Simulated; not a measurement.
# 2H-MoOS bilayer (AA) in a perpendicular field

Wanted: the out-of-plane response of the 2H-MoOS bilayer (AA). A positive field points along +c.

Calculated with an electronic-structure code; plane-wave DFT, PBE-D3(BJ), built-in PAW, in the first sound run; inputs show where later runs differ.

Most raw output is cut from this account.

## Step 1: Set-up

The cell holds 6 atoms: 2 S, 2 Mo and 2 O. Cell: a = 3.004 Å, b = 3.004 Å, c = 48.374 Å, α = 90.0°, β = 90.0°, γ = 120.0°. Regions: layer 1: 2H-MoOS, 3 atoms (1 S, 1 Mo and 1 O); layer 2: 2H-MoOS, 3 atoms (1 S, 1 Mo and 1 O). Vacuum lies along c.

## Step 2: Relaxing the slab

The starting cell is a guess, so the in-plane lattice and the atoms are relaxed first, with the slab cut off from its images along the normal.

Input file input.yaml:

```yaml
crystal:
  lattice:
    - [3.003852, 0.0, 0.0]
    - [-1.501926, 2.6014121412, 0.0]
    - [0.0, 0.0, 48.373631787]
  atoms:
    - { symbol: S, position: [0.3333333333, 0.6666666667, 0.4103475234] }
    - { symbol: Mo, position: [0.0, 0.0, 0.4462974909] }
    - { symbol: O, position: [0.3333333333, 0.6666666667, 0.4695081815] }
    - { symbol: S, position: [0.3333333333, 0.6666666667, 0.5304918185] }
    - { symbol: Mo, position: [0.0, 0.0, 0.566441786] }
    - { symbol: O, position: [0.3333333333, 0.6666666667, 0.5896524766] }
  periodic: [true, true, false]
kpoints:
  mp_grid: { grid: [12, 12, 1] }
hamiltonian:
  xc: pbe
  dispersion: d3bj
scf:
  occupations: { method: fermi_dirac, width: 0.05 }
  convergence: { dr2_threshold: 1.0e-09 }
relax:
  f_tol: 0.004
  max_steps: 90
  cell: {}
output:
  write_potential: true
  write_density: true
  volumetric_format: npy
```

Launch:

```console
$ dft run input.yaml --threads 4 --pin off --max-ram 6144MiB --backend cpu --events-out ev --progress --plain --runs-dir out
```

Run time: 20 s. Hardware: 4 threads of AMD EPYC 9R45 (Zen 5), shared host; peak memory 0.81 GiB; 74 s of CPU time.

Relaxation path:

| step | energy less that of the first step (eV) | largest force component (eV/Å) | volume (Å³) |
| --- | --- | --- | --- |
| 1 | 0.0000 | 2.1352 | 378.00 |
| 2 | -0.2349 | 0.8353 | 373.12 |
| 3 | -0.2634 | 0.1768 | 371.23 |
| 4 | -0.2658 | 0.0269 | 372.26 |
| 5 | -0.2661 | 0.0098 | 372.27 |
| 6 | -0.2662 | 0.0012 | 372.20 |
| 7* | -0.2640 | 0.0011 | 372.20 |

Relaxation steps marked * repeat the geometry before them on a plane-wave basis chosen anew for their cell, so energy and pressure can jump there.

Forces are held to the 6 operations that the run works with; a distortion that breaks them can't arise in this run.

| cell as run | before | after | change |
| --- | --- | --- | --- |
| a (Å) | 3.004 | 2.981 | -0.8 % |
| b (Å) | 3.004 | 2.981 | -0.8 % |

The atoms that moved most (Å, along periodic axes as changes of fractional coordinates times the final cell, across vacuum about the mean position):

| atom | dx | dy | dz | length |
| --- | --- | --- | --- | --- |
| S4 | 0.000 | 0.000 | 0.142 | 0.142 |
| Mo2 | 0.000 | 0.000 | -0.125 | 0.125 |
| O3 | 0.000 | 0.000 | -0.095 | 0.095 |
| O6 | 0.000 | 0.000 | 0.062 | 0.062 |
| Mo5 | 0.000 | 0.000 | 0.033 | 0.033 |
| S1 | 0.000 | 0.000 | -0.016 | 0.016 |

Final coordinates:

```xyz
6
Lattice="2.9807 0.0000 0.0000 -1.4903 2.5814 0.0000 0.0000 0.0000 48.3736" Properties=species:S:1:pos:R:3
S     0.0000    1.7209   19.8337
Mo    0.0000    0.0000   21.4637
O     0.0000    1.7209   22.6166
S     0.0000    1.7209   25.8037
Mo    0.0000    0.0000   27.4342
O     0.0000    1.7209   28.5852
```

Numbers from this step:

```yaml
energy_at_zero_smearing: -12855.5134 eV
```

The lattice constant a goes from 3.004 to 2.981 Å.

## Step 3: Single point, field 0, start network

A sawtooth potential applies the field, turning back in the middle of the vacuum. With the dipole correction the typed value is the field outside the slab. The induced dipole is small, so the SCF threshold is tight.

The cell differs from the one that the last finished run ended in (c 48.374 → 26.751 Å).

Input file input.yaml:

```yaml
crystal:
  lattice:
    - [2.9806977036, 0.0, 0.0]
    - [-1.4903488518, 2.5813599323, 0.0]
    - [0.0, 0.0, 26.7514608901]
  atoms:
    - { symbol: S, position: [0.3333333333, 0.6666666667, 0.3364302248] }
    - { symbol: Mo, position: [0.0, 0.0, 0.3973620507] }
    - { symbol: O, position: [0.3333333333, 0.6666666667, 0.4404593283] }
    - { symbol: S, position: [0.3333333333, 0.6666666667, 0.5595968156] }
    - { symbol: Mo, position: [0.0, 0.0, 0.6205449014] }
    - { symbol: O, position: [0.3333333333, 0.6666666667, 0.6635697752] }
kpoints:
  mp_grid: { grid: [18, 18, 1] }
  band_path:
    path: [[0, 0, 0], [0.5, 0, 0], [0.33333333, 0.33333333, 0], [0, 0, 0]]
    npoints: 16
hamiltonian:
  xc: pbe
  dispersion: d3bj
scf:
  occupations: { method: fermi_dirac, width: 0.02585 }
  convergence: { dr2_threshold: 1.0e-10 }
efield:
  axis: 3
  dipole_correction: true
  ramp_position: 0.97
  ramp_width: 0.06
  amplitude: 0
output:
  dos: { projected: true, e_range: [-6, 5] }
  bader: true
  write_potential: true
  write_density: true
  volumetric_format: npy
  elf: true
```

The job ended after 10 s (4 threads; peak memory 0.67 GiB; 39 s of CPU time).

This step gave:

| Item | Value |
| --- | --- |
| energy at zero smearing | -12855.5144 eV |
| work function, upper face | 6.695 eV |
| work function, lower face | 3.712 eV |
| dipole along the normal | -0.1269 e·Å |
| step between the vacuum levels | 2.984 eV |

Running mean over a fixed 2.5 Å (it still follows the layers) of the planar mean; the ramp of the sawtooth is left out. Table of electron's electrostatic potential energy less the Fermi level by z:

z (Å), electron's electrostatic potential energy less the Fermi level (eV) and a bar from the least value:
```
        4        3.7 ##########################
        5        3.7 ##########################
        6        3.7 ##########################
        7        3.0 #########################
        8       -2.0 ##################
        9       -7.8 ##########
       10      -14.7 
       11      -13.7 #
       12       -5.4 #############
       13        1.7 #######################
       14       -1.0 ###################
       15       -6.8 ###########
       16      -13.6 ##
       17      -12.4 ###
       18       -3.7 ###############
       19        4.2 ###########################
       20        6.6 ##############################
       21        6.7 ##############################
       22        6.7 ##############################
       23        6.7 ##############################
```

The density of states has structure finer than the step of the table below, so its rows give means over 0.2 eV, whole bins alone (the curve runs from -6 to 1.8 eV). Peaks (eV: height): -5.56: 8.72, -4.95: 9.14, -4.10: 11.0, -3.66: 8.32, -2.83: 19.7, -2.25: 10.2, 0.89: 13.7.

Table of density of states by energy, zero at the Fermi level; means over each step:

| energy (eV) | density of states (states/eV a cell) |
| --- | --- |
| -5.8 | 4.21 |
| -5.6 | 5.36 |
| -5.4 | 2.91 |
| -5.2 | 3.51 |
| -5.0 | 6.00 |
| -4.8 | 5.44 |
| -4.6 | 4.93 |
| -4.4 | 2.86 |
| -4.2 | 5.73 |
| -4.0 | 6.44 |
| -3.8 | 3.84 |
| -3.6 | 5.06 |
| -3.4 | 2.46 |
| -3.2 | 1.41 |
| -3.0 | 1.75 |
| -2.8 | 6.55 |
| -2.6 | 4.03 |
| -2.4 | 8.21 |
| -2.2 | 4.72 |
| -2.0 | 0.610 |
| -1.8 | 0.418 |
| -1.6 | 0.379 |
| -1.4 | 1.33 |
| -1.2 | 4.56 |
| -1.0 | 2.15 |
| -0.8 | 0.479 |
| -0.6 | 0.393 |
| -0.4 | 0.365 |
| -0.2 | 0.351 |
| 0.0 | 0.482 |
| 0.2 | 0.666 |
| 0.4 | 4.34 |
| 0.6 | 3.38 |
| 0.8 | 4.42 |
| 1.0 | 3.97 |
| 1.2 | 3.83 |
| 1.4 | 3.04 |
| 1.6 | 4.37 |

Projected DOS per atom over height of the atomic layer and energy from the Fermi level. Layers: S Mo O S Mo O from below.

Ten even steps from '0' (0.00 states/eV) to '9' (2.93 states/eV), each cell a mean:
```
131260
161010
291000
381000
020000
000000
000000
000010
000183
000000
000000
062531
031622
000412
110101
631101
724102
101215
101147
102234
113122
126112
```
Columns: height of the atomic layer (Å) from 9 to 17.8 (not evenly spaced); rows upwards: energy from the Fermi level (eV) from -5.96 to 1.78.

Electronic bands along the path, in eV, zero at the Fermi level:

| point | band 23 | band 24 | band 25 | band 26 | band 27 | band 28 | band 29 | band 30 |
| --- | --- | --- | --- | --- | --- | --- | --- | --- |
| Γ | -2.14 | -2.14 | -1.20 | 0.03 | 0.87 | 0.87 | 1.51 | 1.51 |
| halfway | -2.67 | -2.47 | -2.27 | -1.10 | 0.48 | 0.78 | 1.39 | 1.84 |
| M | -2.84 | -2.28 | -2.07 | -1.10 | 0.81 | 1.02 | 2.01 | 2.10 |
| halfway | -3.29 | -2.83 | -2.22 | -1.01 | 0.40 | 1.39 | 1.61 | 2.25 |
| K | -3.80 | -2.99 | -2.23 | -1.01 | -0.03 | 1.19 | 1.59 | 2.15 |
| halfway | -3.12 | -2.50 | -2.29 | -1.17 | 0.33 | 0.98 | 1.27 | 1.67 |
| Γ | -2.14 | -2.14 | -1.20 | 0.03 | 0.87 | 0.87 | 1.51 | 1.51 |

ELF in the ca plane at fractional y = 0.667, with atoms of S and O within 0.2 Å of it. It is the smooth field of the valence electrons, not physical close to the nuclei.

Ten even steps from '0' (0.00) to '9' (0.94), each cell a mean:
```
00000000000000000123331243111000001233213421
00000000000000000122321243111000001233114421
00000000000000024677763222255410046777522224
00000000000000258998786313688740289877741257
00000000000001479994167315757950399613752376
00000000000001479993157315747960399613752376
00000000000001368997687313788840289867841258
00000000000000024778874221356410157887622224
```
Columns run along c (16.0 Å, from fractional 0.07 to 0.67 of the cell), rows up along a (3.0 Å). Atoms in or near the plane, at fractional coordinates: S at (0.34, 0.33), O at (0.44, 0.33), S at (0.56, 0.33), O at (0.66, 0.33).

Electrostatic potential energy in the ca plane at fractional y = 0.667, with atoms of S and O within 0.2 Å of it. With pseudopotentials it is smooth inside the atoms' cores, unlike the true potential.

Values in eV, 5 rows by 16 columns, each cell a mean:
```
  7   7   7   7   7   6   5   1 -14 -12   5   7   5   2 -14 -10
  7   7   7   7   7   6   2  -5  -8  -7   4   7   2  -5  -8  -6
  7   7   7   7   7   6 -12 -33  -4 -14 -17   7 -12 -32  -3 -14
  7   7   7   7   7   6 -15 -33  -5 -18 -24   7 -15 -32  -3 -19
  7   7   7   7   7   6  -2 -15  -6  -6   0   7  -1 -15  -5  -5
```
Columns run along c (16.0 Å, from fractional 0.07 to 0.67 of the cell; values clipped at the 3rd and 97th percentile), rows up along a (3.0 Å). Atoms in or near the plane, at fractional coordinates: S at (0.34, 0.33), O at (0.44, 0.33), S at (0.56, 0.33), O at (0.66, 0.33).

Valence density in the ca plane at fractional y = 0.667, with atoms of S and O within 0.2 Å of it. It is the smooth field of the valence electrons, not physical close to the nuclei.

Ten steps, logarithmic in the rise over the least value, from '0' (0.0 e/Å³) to '9' (6.4 e/Å³), each cell a mean:
```
00000000000001233345654321000112333456432100
00000000000001223345654321000112333456532100
00000000000012345444544442100134454445444320
00000000000013566654446775211245665444577631
00000000000024654654347997411356456534699852
00000000000024654654358997411356456534699852
00000000000023566654346775311345665444578641
00000000000012345544444443100134554444444320
```
Columns run along c (16.0 Å, from fractional 0.12 to 0.72 of the cell), rows up along a (3.0 Å). Atoms in or near the plane, at fractional coordinates: S at (0.34, 0.33), O at (0.44, 0.33), S at (0.56, 0.33), O at (0.66, 0.33).

The work function of the upper face is 6.70 eV.

## Step 4: Single point, field 0.1 V/Å

input.yaml: that of step 3 with these lines changed.

```diff
@@ -26,8 +26,6 @@
   dipole_correction: true
-  ramp_position: 0.97
-  ramp_width: 0.06
-  amplitude: 0
+  ramp_position: 0.9387
+  ramp_width: 0.108
+  amplitude: 0.1
 output:
-  dos: { projected: true, e_range: [-6, 5] }
-  bader: true
   write_potential: true
@@ -35,2 +33 @@
   volumetric_format: npy
-  elf: true
```

Run time: 4.5 s. Hardware: 4 threads; peak memory 0.66 GiB.

The dipole is -0.0837 e·Å, 0.0432 e·Å from its value without field.

## Step 5: Single point, field -0.1 V/Å

input.yaml: that of step 4 with these lines changed.

```diff
@@ -28,3 +28,3 @@
   ramp_width: 0.108
-  amplitude: 0.1
+  amplitude: -0.1
 output:
```

The job ended after 4.5 s (4 threads; peak memory 0.65 GiB; 17 s of CPU time).

The dipole is -0.170 e·Å, -0.0430 e·Å from its value without field.

## Step 6: Atoms held, field 0.2 V/Å

input.yaml: that of step 5 with these lines changed.

```diff
@@ -28,3 +28,3 @@
   ramp_width: 0.108
-  amplitude: -0.1
+  amplitude: 0.2
 output:
```

The job ended after 4.5 s (4 threads; peak memory 0.66 GiB).

The dipole is -0.0404 e·Å, 0.0865 e·Å from its value without field.

## Step 7: Single point, field -0.2 V/Å

input.yaml: that of step 6 with these lines changed.

```diff
@@ -28,3 +28,3 @@
   ramp_width: 0.108
-  amplitude: 0.2
+  amplitude: -0.2
 output:
```

Elapsed: 4.5 s, on 4 threads; peak memory 0.66 GiB; 17 s of CPU time.

The dipole is -0.212 e·Å, -0.0856 e·Å from its value without field.

## Step 8: Atoms held, field 0.35 V/Å

input.yaml: that of step 7 with these lines changed.

```diff
@@ -26,6 +26,8 @@
   dipole_correction: true
-  ramp_position: 0.9387
-  ramp_width: 0.108
-  amplitude: -0.2
+  ramp_position: 0.9168
+  ramp_width: 0.1518
+  amplitude: 0.35
 output:
+  dos: { projected: true, e_range: [-6, 5] }
+  bader: true
   write_potential: true
@@ -33 +35,2 @@
   volumetric_format: npy
+  elf: true
```

Run time: 10 s. Hardware: 4 threads; peak memory 0.66 GiB.

The dipole is 0.0248 e·Å, 0.152 e·Å from its value without field.

## Step 9: Response, atoms held

This step: plane-wave DFT, PBE-D3(BJ), built-in PAW; response to a field along the normal, atoms held.

The dipoles give the slope, and the difference of two potentials shows where the field is screened.

Numbers from this step:

```yaml
equivalent_conductor_thickness_p_eps_0ae: 10.13 Å
distance_between_the_outer_atoms: 8.751 Å
```

Table of dipole of the cell by applied field:

| applied field (V/Å) | dipole of the cell (e·Å) |
| --- | --- |
| -0.200 | -0.212 |
| -0.100 | -0.170 |
| 0.000 | -0.127 |
| 0.100 | -0.0837 |
| 0.200 | -0.0404 |
| 0.350 | 0.0248 |

Local field over the applied field, running mean. From the potentials at -0.1 and 0.1 V/Å; running mean over 2.5 Å. Table of local field over applied field by z:

| z (Å) | local field over applied field |
| --- | --- |
| 4.5 | 0.999 |
| 5.0 | 0.997 |
| 5.5 | 0.990 |
| 6.0 | 0.971 |
| 6.5 | 0.921 |
| 7.0 | 0.816 |
| 7.5 | 0.660 |
| 8.0 | 0.485 |
| 8.5 | 0.307 |
| 9.0 | 0.165 |
| 9.5 | 0.0800 |
| 10.0 | 0.0383 |
| 10.5 | 0.0251 |
| 11.0 | 0.0267 |
| 11.5 | 0.0311 |
| 12.0 | 0.0381 |
| 12.5 | 0.0542 |
| 13.0 | 0.0608 |
| 13.5 | 0.0610 |
| 14.0 | 0.0492 |
| 14.5 | 0.0309 |
| 15.0 | 0.0185 |
| 15.5 | 0.0133 |
| 16.0 | 0.0164 |
| 16.5 | 0.0445 |
| 17.0 | 0.107 |
| 17.5 | 0.224 |
| 18.0 | 0.388 |
| 18.5 | 0.571 |
| 19.0 | 0.740 |
| 19.5 | 0.878 |
| 20.0 | 0.957 |
| 20.5 | 0.987 |
| 21.0 | 0.996 |
| 21.5 | 0.999 |
| 22.0 | 1.000 |
| 22.5 | 1.000 |

The induced electron density oscillates, so the rows of the table below give means over windows of 1 Å about each position, cut where the curve ends. Its maxima inside the range that stand out by 2 % of the span (Å: e/Å³ per V/Å): 8.0: 0.00368, 9.1: 0.00118, 10.7: 0.00155, 11.7: 1.5e-4, 14.1: 3.8e-4, 16.2: 3.2e-4, 16.9: 5.8e-4, 17.8: -8.7e-4. Its minima: 8.8: 9.8e-4, 10.1: -7.6e-4, 11.0: -7.6e-4, 12.3: -5.2e-4, 15.8: -5.0e-4, 16.6: -6.1e-4, 17.5: -0.00244, 18.3: -0.00400.

Electrons, planar mean, per unit field. The induced electron density by z; means over each step:

| z (Å) | induced electron density (e/Å³ per V/Å) |
| --- | --- |
| 5 | 1.7e-5 |
| 6 | 1.6e-4 |
| 7 | 0.00116 |
| 8 | 0.00308 |
| 9 | 0.00106 |
| 10 | -2.8e-4 |
| 11 | 2.1e-4 |
| 12 | -2.1e-4 |
| 13 | -1.2e-4 |
| 14 | 3.2e-4 |
| 15 | 1.9e-4 |
| 16 | -1.9e-4 |
| 17 | -6.7e-4 |
| 18 | -0.00256 |
| 19 | -0.00192 |
| 20 | -2.2e-4 |
| 21 | -1.8e-5 |
| 22 | -1.3e-6 |

By hand: between -0.1 and 0.1 V/Å the dipole changes by 0.08612 e·Å, a slope of 0.4306 e·Å²/V. A perfect conductor of thickness t has p = ε₀AEt, so t = 180.95 × 0.4306 / 7.694 = 10.13 Å (e/ε₀ = 180.95 V·Å, A in Å²).

The induced dipole is that of a conductor 10.13 Å thick.

## Step 10: With spin-orbit coupling, k-mesh 12×12×1

This step: plane-wave DFT, PBE, fully relativistic PAW with spin-orbit coupling.

Heavy atoms split their bands by spin-orbit coupling, so this run uses fully relativistic files and two-component states.

Input file input.yaml:

```yaml
crystal:
  lattice:
    - [2.9806977036, 0.0, 0.0]
    - [-1.4903488518, 2.5813599323, 0.0]
    - [0.0, 0.0, 26.7514608901]
  atoms:
    - { symbol: S, position: [0.3333333333, 0.6666666667, 0.3364302248] }
    - { symbol: Mo, position: [0.0, 0.0, 0.3973620507] }
    - { symbol: O, position: [0.3333333333, 0.6666666667, 0.4404593283] }
    - { symbol: S, position: [0.3333333333, 0.6666666667, 0.5595968156] }
    - { symbol: Mo, position: [0.0, 0.0, 0.6205449014] }
    - { symbol: O, position: [0.3333333333, 0.6666666667, 0.6635697752] }
kpoints:
  mp_grid: { grid: [12, 12, 1] }
  band_path: { path: [[0, 0, 0], [0.12, 0, 0]], npoints: 24 }
hamiltonian:
  xc: pbe
  pseudopotentials: { kind: paw_fr }
magnetization:
  noncollinear: true
  spin_orbit: true
scf:
  occupations: { method: fermi_dirac, width: 0.02585 }
  convergence: { dr2_threshold: 1.0e-09 }
efield:
  axis: 3
  dipole_correction: true
  ramp_position: 0.97
  ramp_width: 0.06
  amplitude: 0
output:
  write_potential: true
  write_density: true
  volumetric_format: npy
```

Wall time 15 s (4 threads); peak memory 1.5 GiB.

This step gave:

| Quantity | Value |
| --- | --- |
| energy at zero smearing | -12856.2162 eV |
| work function, upper face | 6.710 eV |
| work function, lower face | 3.739 eV |
| dipole along the normal | -0.1264 e·Å |
| step between the vacuum levels | 2.972 eV |

Electronic bands along the path, in eV, zero at the Fermi level:

| point | band 49 | band 50 | band 51 | band 52 | band 53 | band 54 | band 55 | band 56 |
| --- | --- | --- | --- | --- | --- | --- | --- | --- |
| Γ | -1.17 | -1.17 | 0.05 | 0.05 | 0.89 | 0.89 | 0.90 | 0.90 |
| halfway | -1.23 | -1.23 | -0.02 | -0.02 | 0.84 | 0.89 | 0.93 | 0.95 |
| end | -1.44 | -1.44 | -0.25 | -0.24 | 0.76 | 0.82 | 0.92 | 0.98 |

The work function of the upper face is 6.71 eV.

[end of part 1 of 2]

[Logs are printed without paths, hosts, clocks, repeated set-up lines and the standing remarks that a program may print on its own settings, such as how far it seeks lower states.]

[Hosts, paths, dates, database ids (printed as entryN), source tags and the programs' standing remarks are cut or masked in the printed files.]

[Maps of the electrostatic potential energy from the program leave out the sawtooth potential of an applied field or a dipole correction, so their vacuum need not be flat; planar profiles and work functions include it.]

[The density of states shown here was stored with 400 of the rows of the run's finer table, so its peaks can read low, often by over a quarter, or be missed, and its means over a window can be off by a tenth or more.]
